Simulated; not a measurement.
## CoBiS3: relaxing a made-up structure

The structure is cubic, space group Pm-3m (No. 221). The conventional cell has a = 4.520 Å, b = 4.520 Å, c = 4.520 Å, α = 90.00°, β = 90.00°, γ = 90.00°. Nearest to Bi lie 12 S at 3.20 Å. Co has 6 S at 2.26 Å nearest. Nearest to S lie 2 Co at 2.26 Å and 4 Bi at 3.20 Å. Farther neighbours and most contacts between anions are not listed. That group holds within 0.01 Å; judged at 0.001 Å it is R-3m (No. 166).

```
method               : DFT, PBE, plane-wave PAW, files of the set soft_1, scalar-relativistic, ferromagnetic start, cell and ions relaxed at zero pressure; PAW set soft_1 (and 1 further level or step)
program              : unnamed code
settings of one run  : cutoff 420 eV, 6×6×6 k-mesh, Fermi-Dirac occupations, smearing width 0.05 eV, collinear spin, PAW set soft 1, starting moments 0 2 0 0 0 μB
cost                 : 2 runs, 44 s in all on 4 threads of Arm Neoverse V2, shared host (the runs of this entry)
notes                : The run is spin-polarised, with a total moment of 0.71 μB a cell (absolute 0.89). Bands cross the Fermi level, so it is a metal or semimetal at this level. Spin-orbit coupling is left out, which can matter for elements this heavy.
space group, relaxed : Pm-3m
conventional cell    : a = 4.520, b = 4.520, c = 4.520 Å; α = 90.0°, β = 90.0°, γ = 90.0°
volume per atom      : 18.47 Å³ (guess 20.27)
total moment         : 0.71 μB in the cell of 5 atoms
```

CoBiS3 relaxes to Pm-3m with a = 4.520, b = 4.520 and c = 4.520 Å. The guessed volume was 10 % too large.

[Logs are printed without paths, hosts, clocks, repeated set-up lines and the standing remarks that a program may print on its own settings, such as how far it seeks lower states.]

[Hosts, paths, dates, database ids (printed as entryN), source tags and the programs' standing remarks are cut or masked in the printed files.]
